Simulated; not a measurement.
# 1T-BiSeBr monolayer in a perpendicular field

Wanted: the out-of-plane response of the 1T-BiSeBr monolayer. A positive field points along +c.

Program: an electronic-structure code. Level of theory: plane-wave DFT, PBE-D3(BJ), built-in PAW. Results are calculated unless marked as measured.

Report form: the programs' logs are mostly left out.

## 1. Starting point

The cell holds 3 atoms: 1 Br, 1 Bi and 1 Se. Cell: a = 4.220 Å, b = 4.220 Å, c = 37.005 Å, α = 90.0°, β = 90.0°, γ = 120.0°. Vacuum lies along c.

## 2. Relaxing the slab

The starting cell is a guess, so the in-plane lattice and the atoms are relaxed first, with the slab cut off from its images along the normal.

input.yaml reads:

```yaml
crystal:
  lattice:
    - [4.22, 0.0, 0.0]
    - [-2.11, 3.654627204, 0.0]
    - [0.0, 0.0, 37.0051279199]
  atoms:
    - { symbol: Br, position: [0.6666666667, 0.3333333333, 0.4593957907] }
    - { symbol: Bi, position: [0.0, 0.0, 0.501722816] }
    - { symbol: Se, position: [0.3333333333, 0.6666666667, 0.5406042093] }
  periodic: [true, true, false]
kpoints:
  mp_grid: { grid: [12, 12, 1] }
hamiltonian:
  xc: pbe
  dispersion: d3bj
scf:
  occupations: { method: fermi_dirac, width: 0.05 }
  convergence: { dr2_threshold: 1.0e-09 }
relax:
  f_tol: 0.004
  max_steps: 90
  cell: {}
output:
  write_potential: true
  write_density: true
  volumetric_format: npy
```

Started as:

```
> dft run input.yaml --threads 2 --pin off --max-ram 3072MiB --backend cpu --events-out ev --progress --plain --runs-dir out
```

The job ended after 99 s (2 threads of Intel Xeon Platinum 8259CL at 2.50GHz (Skylake/Cascade Lake), shared host; peak memory 0.85 GiB).

The steps of the relaxation:

| step | energy less that of the first step (eV) | largest force component (eV/Å) | volume (Å³) |
| --- | --- | --- | --- |
| 1 | 0.0000 | 1.5172 | 570.71 |
| 2 | -0.2482 | 0.2074 | 573.14 |
| 3 | -0.2516 | 0.2783 | 572.04 |
| 4 | -0.2703 | 0.0446 | 561.40 |
| 5 | -0.2794 | 0.0747 | 545.53 |
| 6 | -0.2797 | 0.0175 | 544.43 |
| 7 | -0.2797 | 0.0009 | 544.52 |
| 8* | -0.2792 | 0.0009 | 544.52 |

Relaxation steps marked * repeat the geometry before them on a plane-wave basis chosen anew for their cell, so energy and pressure can jump there.

Forces are held to the 6 operations that the run works with; a distortion that breaks them can't arise in this run.

| cell as run | before | after | change |
| --- | --- | --- | --- |
| a (Å) | 4.220 | 4.122 | -2.3 % |
| b (Å) | 4.220 | 4.122 | -2.3 % |

The atoms that moved most (Å, along periodic axes as changes of fractional coordinates times the final cell, across vacuum about the mean position):

| atom | dx | dy | dz | length |
| --- | --- | --- | --- | --- |
| Br1 | 0.000 | 0.000 | -0.286 | 0.286 |
| Se3 | 0.000 | 0.000 | 0.210 | 0.210 |
| Bi2 | 0.000 | 0.000 | 0.075 | 0.075 |

Final coordinates:

```xyz
3
Lattice="4.1220 0.0000 0.0000 -2.0610 3.5698 0.0000 0.0000 0.0000 37.0051" Properties=species:S:1:pos:R:3
Br    2.0610    1.1899   16.7142
Bi    0.0000    0.0000   18.6417
Se    0.0000    2.3798   20.2156
```

The lattice constant a goes from 4.220 to 4.122 Å.

## 3. Atoms held, field 0

A sawtooth potential applies the field, turning back in the middle of the vacuum. With the dipole correction the typed value is the field outside the slab. The induced dipole is small, so the SCF threshold is tight.

The cell differs from the one that the last finished run ended in (c 37.005 → 21.501 Å).

input.yaml reads:

```yaml
crystal:
  lattice:
    - [4.1220173356, 0.0, 0.0]
    - [-2.0610086678, 3.5697717275, 0.0]
    - [0.0, 0.0, 21.5013784956]
  atoms:
    - { symbol: Br, position: [0.6666666667, 0.3333333333, 0.4185778136] }
    - { symbol: Bi, position: [0.0, 0.0, 0.508222866] }
    - { symbol: Se, position: [0.3333333333, 0.6666666667, 0.5814221864] }
kpoints:
  mp_grid: { grid: [12, 12, 1] }
  band_path:
    path: [[0, 0, 0], [0.5, 0, 0], [0.33333333, 0.33333333, 0], [0, 0, 0]]
    npoints: 16
hamiltonian:
  xc: pbe
  dispersion: d3bj
scf:
  occupations: { method: fermi_dirac, width: 0.02585 }
  convergence: { dr2_threshold: 1.0e-10 }
efield:
  axis: 3
  dipole_correction: true
  ramp_position: 0.97
  ramp_width: 0.06
  amplitude: 0
output:
  dos: { projected: true, e_range: [-6, 5] }
  write_potential: true
  write_density: true
  volumetric_format: npy
  elf: true
```

Run time: 14 s. Hardware: 2 threads; peak memory 0.65 GiB.

This step gave:

- gap on the k-mesh: 1.663 eV
- dipole along the normal: 0.02930 e·Å
- gap along the path: 1.654 eV
- smallest direct gap along the path: 2.015 eV
- step between the vacuum levels: -0.3603 eV
- ionisation energy, upper face: 6.148 eV
- electron affinity, upper face: 4.493 eV
- ionisation energy, lower face: 6.508 eV
- gap, the smaller of path and mesh: 1.654 eV

Running mean over a fixed 2.5 Å (it still follows the layers) of the planar mean; the ramp of the sawtooth is left out. Electron's electrostatic potential energy less the Fermi level against z:

| z (Å) | electron's electrostatic potential energy less the Fermi level (eV) |
| --- | --- |
| 2.99 | 5.66 |
| 3.43 | 5.66 |
| 3.88 | 5.66 |
| 4.18 | 5.66 |
| 4.63 | 5.66 |
| 5.08 | 5.65 |
| 5.52 | 5.65 |
| 5.97 | 5.64 |
| 6.27 | 5.61 |
| 6.72 | 5.47 |
| 7.17 | 4.86 |
| 7.62 | 3.15 |
| 8.06 | 1.03 |
| 8.51 | -0.471 |
| 8.81 | -1.21 |
| 9.26 | -2.97 |
| 9.71 | -5.43 |
| 10.15 | -6.68 |
| 10.60 | -6.54 |
| 10.90 | -6.50 |
| 11.35 | -6.72 |
| 11.80 | -5.98 |
| 12.24 | -3.61 |
| 12.69 | -0.894 |
| 12.99 | 0.423 |
| 13.44 | 2.00 |
| 13.89 | 3.32 |
| 14.33 | 4.42 |
| 14.78 | 5.06 |
| 15.23 | 5.23 |
| 15.53 | 5.27 |
| 15.98 | 5.29 |
| 16.42 | 5.29 |
| 16.87 | 5.29 |
| 17.32 | 5.29 |
| 17.62 | 5.29 |
| 18.07 | 5.30 |
| 18.52 | 5.30 |

The density of states has structure finer than the step of the table below, so its rows give means over 0.25 eV, whole bins alone (the curve runs from -6 to 2.79 eV). Peaks (eV: height): -2.330: 9.36, -2.140: 10.0, -2.060: 11.2, -1.950: 12.5, -1.290: 4.57, -0.900: 4.55, 2.680: 7.28.

The density of states by energy, zero at the Fermi level of the run, which the smearing sets inside the gap; means over each step:

energy (eV), density of states (states/eV a cell) and a bar:
```
    -5.00        0.0 
    -4.75        1.6 #######
    -4.50        2.5 ##########
    -4.25        1.8 #######
    -4.00        2.3 #########
    -3.75        2.6 ###########
    -3.50        3.8 ################
    -3.25        3.5 ##############
    -3.00        2.2 #########
    -2.75        1.8 #######
    -2.50        1.6 ######
    -2.25        6.2 ##########################
    -2.00        7.3 ##############################
    -1.75        2.8 ############
    -1.50        2.1 #########
    -1.25        3.0 #############
    -1.00        2.6 ###########
    -0.75        0.2 #
    -0.50        0.0 
    -0.25        0.0 
     0.00        0.0 
     0.25        0.0 
     0.50        0.0 
     0.75        0.0 
     1.00        0.2 #
     1.25        0.3 #
     1.50        0.8 ###
     1.75        2.4 ##########
     2.00        2.2 #########
     2.25        2.8 ############
     2.50        2.6 ###########
```

Projected DOS per atom over height of the atomic layer and energy from the Fermi level. Layers: Br Bi Se from below.

Values in states/eV, 22 rows by 3 columns, each cell a mean:
```
0.45 2.47 1.17
0.30 1.75 0.68
0.29 1.33 0.48
0.07 0.42 0.10
0.02 0.12 0.02
0.00 0.00 0.00
0.00 0.00 0.00
0.00 0.00 0.00
0.00 0.00 0.00
0.58 0.33 1.27
0.92 0.39 1.44
1.84 0.21 2.10
3.12 0.24 2.60
0.95 0.25 0.33
1.29 0.52 0.48
1.88 1.01 0.86
1.13 0.83 0.62
0.74 0.71 0.53
0.77 0.93 0.65
0.04 0.05 0.03
0.00 0.00 0.00
0.00 0.00 0.00
```
Columns: height of the atomic layer (Å) from 9 to 12.5 (not evenly spaced); rows upwards: energy from the Fermi level (eV) from -5.96 to 2.77.

The electronic bands at the labelled points (eV, zero at the Fermi level of the run, which the smearing sets inside the gap):

| point | band 16 | band 17 | band 18 | band 19 | band 20 | band 21 | band 22 | band 23 |
| --- | --- | --- | --- | --- | --- | --- | --- | --- |
| Γ | -2.20 | -1.53 | -1.53 | -1.22 | 0.80 | 2.08 | 2.08 | 4.81 |
| halfway | -2.82 | -2.15 | -1.71 | -1.10 | 1.58 | 2.69 | 2.81 | 5.35 |
| M | -3.28 | -2.20 | -1.88 | -1.68 | 1.73 | 2.97 | 3.10 | 4.99 |
| halfway | -3.54 | -2.24 | -2.09 | -1.36 | 2.39 | 2.66 | 3.26 | 5.59 |
| K | -4.00 | -2.30 | -2.08 | -1.29 | 2.47 | 2.88 | 3.51 | 6.84 |
| halfway | -2.80 | -2.20 | -1.96 | -0.97 | 2.11 | 2.38 | 2.95 | 5.59 |
| Γ | -2.20 | -1.53 | -1.53 | -1.22 | 0.80 | 2.08 | 2.08 | 4.81 |

Valence density in the ca plane at fractional y = 0.000, with atoms of Bi within 0.2 Å of it. It is the smooth field of the valence electrons, not physical close to the nuclei.

Ten steps, logarithmic in the rise over the least value, from '0' (0.0 e/Å³) to '9' (7.5 e/Å³), each cell a mean:
```
00000000000000012479986310000000000000000000
00000000000000012357874211000000000000000000
00000000000001112234443221100000000000000000
00000000000011222222222222110000000000000000
00000000000012332211122332210000000000000000
00000000000012332211122332210000000000000000
00000000000012222211222232110000000000000000
00000000000001222223332222100000000000000000
00000000000000112346654211000000000000000000
00000000000000012468985311000000000000000000
00000000000000012489997310000000000000000000
```
Columns run along c (16.0 Å, from fractional 0.17 to 0.92 of the cell), rows up along a (4.1 Å). Atoms in or near the plane, at fractional coordinates: Bi at (0.51, 0.00).

ELF in the ca plane at fractional y = 0.000, with atoms of Bi within 0.2 Å of it. It is the smooth field of the valence electrons, not physical close to the nuclei.

Values, 6 rows by 16 columns, each cell a mean:
```
0.00 0.00 0.00 0.00 0.02 0.09 0.38 0.26 0.29 0.07 0.01 0.00 0.00 0.00 0.00 0.00
0.00 0.00 0.00 0.03 0.27 0.39 0.26 0.35 0.37 0.37 0.11 0.01 0.00 0.00 0.00 0.00
0.00 0.00 0.00 0.11 0.56 0.75 0.31 0.18 0.60 0.67 0.31 0.03 0.00 0.00 0.00 0.00
0.00 0.00 0.00 0.09 0.51 0.70 0.27 0.21 0.56 0.63 0.27 0.03 0.00 0.00 0.00 0.00
0.00 0.00 0.00 0.02 0.16 0.25 0.30 0.39 0.32 0.25 0.06 0.00 0.00 0.00 0.00 0.00
0.00 0.00 0.00 0.00 0.01 0.08 0.39 0.22 0.30 0.05 0.01 0.00 0.00 0.00 0.00 0.00
```
Columns run along c (16.0 Å, from fractional 0.17 to 0.92 of the cell), rows up along a (4.1 Å). Atoms in or near the plane, at fractional coordinates: Bi at (0.51, 0.00).

Electrostatic potential energy in the ca plane at fractional y = 0.000, with atoms of Bi within 0.2 Å of it. With pseudopotentials it is smooth inside the atoms' cores, unlike the true potential.

Values in eV, 6 rows by 16 columns, each cell a mean:
```
  4   4   4   4   3   1 -20 -38 -12   2   3   3   4   4   4   4
  4   4   4   4   3   1  -4 -13  -3   2   3   3   4   4   4   4
  4   4   4   4   2  -1   1   0  -1   0   3   3   4   4   4   4
  4   4   4   4   3   0   0  -1  -1   0   3   3   4   4   4   4
  4   4   4   4   3   2  -8 -22  -5   2   3   3   4   4   4   4
  4   4   4   4   3   1 -23 -39 -15   2   3   3   4   4   4   4
```
Columns run along c (16.0 Å, from fractional 0.17 to 0.92 of the cell; values clipped at the 3rd and 97th percentile), rows up along a (4.1 Å). Atoms in or near the plane, at fractional coordinates: Bi at (0.51, 0.00).

The gap is 1.65 eV, with the valence edge 6.15 eV and the conduction edge 4.49 eV under the upper vacuum level. Spin-orbit coupling, left out in this run, matters for the bands of elements this heavy.

## 4. Single point, field 0.1 V/Å

Changes to input.yaml since step 3:

```diff
@@ -25,5 +25,4 @@
   ramp_width: 0.06
-  amplitude: 0
+  amplitude: 0.1
 output:
-  dos: { projected: true, e_range: [-6, 5] }
   write_potential: true
@@ -31,2 +30 @@
   volumetric_format: npy
-  elf: true
```

The job ended after 14 s (2 threads; peak memory 0.61 GiB).

The dipole is 0.0724 e·Å, 0.0431 e·Å from its value without field, and the gap 1.648 eV.

## 5. Atoms held, field -0.1 V/Å

Changes to input.yaml since step 4:

```diff
@@ -25,3 +25,3 @@
   ramp_width: 0.06
-  amplitude: 0.1
+  amplitude: -0.1
 output:
```

Elapsed: 14 s, on 2 threads; peak memory 0.61 GiB.

The dipole is -0.0139 e·Å, -0.0431 e·Å from its value without field, and the gap 1.661 eV.

## 6. Response, atoms held

This step: plane-wave DFT, PBE-D3(BJ), built-in PAW; response to a field along the normal, atoms held.

The dipoles give the slope, and the difference of two potentials shows where the field is screened.

This step gave:

```
equivalent conductor thickness p/(ε₀AE) : 5.304 Å
distance between the outer atoms        : 3.501 Å
```

Table of dipole of the cell by applied field:

| applied field (V/Å) | dipole of the cell (e·Å) |
| --- | --- |
| -0.1000 | -0.0139 |
| 0.0000 | 0.0293 |
| 0.1000 | 0.0724 |

Local field over the applied field, running mean. From the potentials at -0.1 and 0.1 V/Å; running mean over 2.5 Å. Table of local field over applied field by z:

z (Å), local field over applied field and a bar:
```
      4.5      0.999 ##############################
      5.0      0.998 ##############################
      5.5      0.993 ##############################
      6.0      0.979 #############################
      6.5      0.939 ############################
      7.0      0.850 #########################
      7.5      0.707 #####################
      8.0      0.539 ###############
      8.5      0.370 ##########
      9.0      0.226 ######
      9.5      0.134 ###
     10.0      0.089 #
     10.5      0.061 
     11.0      0.049 
     11.5      0.050 
     12.0      0.079 #
     12.5      0.165 ####
     13.0      0.315 ########
     13.5      0.492 ##############
     14.0      0.666 ###################
     14.5      0.818 ########################
     15.0      0.919 ###########################
     15.5      0.969 #############################
     16.0      0.989 ##############################
     16.5      0.996 ##############################
     17.0      0.999 ##############################
```

Electrons, planar mean, per unit field. Induced electron density against z:

| z (Å) | induced electron density (e/Å³ per V/Å) |
| --- | --- |
| 4.03 | 5.9e-7 |
| 4.33 | 1.3e-6 |
| 4.78 | 4.1e-6 |
| 5.08 | 9.0e-6 |
| 5.52 | 2.8e-5 |
| 5.82 | 5.8e-5 |
| 6.27 | 1.7e-4 |
| 6.57 | 3.3e-4 |
| 6.87 | 6.2e-4 |
| 7.32 | 0.00149 |
| 7.62 | 0.00242 |
| 8.06 | 0.00351 |
| 8.36 | 0.00292 |
| 8.81 | 0.00125 |
| 9.11 | 7.4e-4 |
| 9.41 | 5.2e-4 |
| 9.85 | -2.2e-4 |
| 10.15 | -2.2e-4 |
| 10.60 | 1.4e-4 |
| 10.90 | 6.4e-4 |
| 11.35 | 6.8e-4 |
| 11.65 | -1.3e-5 |
| 12.09 | -7.6e-4 |
| 12.39 | -8.4e-4 |
| 12.69 | -0.00135 |
| 13.14 | -0.00268 |
| 13.44 | -0.00340 |
| 13.89 | -0.00265 |
| 14.18 | -0.00176 |
| 14.63 | -8.1e-4 |
| 14.93 | -4.6e-4 |
| 15.23 | -2.5e-4 |
| 15.68 | -9.8e-5 |
| 15.98 | -5.0e-5 |
| 16.42 | -1.8e-5 |
| 16.72 | -9.0e-6 |
| 17.17 | -3.1e-6 |
| 17.47 | -1.5e-6 |

The smaller of the gaps on the path and on the k-mesh, counted as 0 under 0.03 eV. The gap by applied field:

| applied field (V/Å) | gap (eV) |
| --- | --- |
| -0.1000 | 1.66 |
| 0.0000 | 1.65 |
| 0.1000 | 1.65 |

By hand: between -0.1 and 0.1 V/Å the dipole changes by 0.08627 e·Å, a slope of 0.4313 e·Å²/V. A perfect conductor of thickness t has p = ε₀AEt, so t = 180.95 × 0.4313 / 14.715 = 5.30 Å (e/ε₀ = 180.95 V·Å, A in Å²).

The induced dipole is that of a conductor 5.30 Å thick.

## 7. Outcome

```yaml
gap_without_field: 1.65 eV
ionisation_energy_upper_face: 6.15 eV
electron_affinity_upper_face: 4.49 eV
step_between_the_vacuum_levels: -0.360 eV
equivalent_conductor_thickness_atoms_held: 5.30 Å
```

**Reading.** The induced dipole equals that of a perfect conductor 5.30 Å thick, while the outer atoms lie 3.50 Å apart; an out-of-plane ε follows only once a thickness t is chosen, by 1 − 1/ε = 5.30 Å / t. The two faces differ: the vacuum level above lies 0.36 eV lower than the one below. The gap stays within 0.01 eV of 1.65 eV over the fields run, up to 0.1 V/Å in size. Semilocal functionals give gaps that are too small, and excitons are not included. Spin-orbit coupling is left out, which matters for the bands of elements this heavy.

[Logs are printed without paths, hosts, clocks, repeated set-up lines and the standing remarks that a program may print on its own settings, such as how far it seeks lower states.]

[Hosts, paths, dates, database ids (printed as entryN), source tags and the programs' standing remarks are cut or masked in the printed files.]

[Maps of the electrostatic potential energy from the program leave out the sawtooth potential of an applied field or a dipole correction, so their vacuum need not be flat; planar profiles and work functions include it.]

[The density of states shown here was stored with 400 of the rows of the run's finer table, so its peaks can read low, often by over a quarter, or be missed, and its means over a window can be off by a tenth or more.]
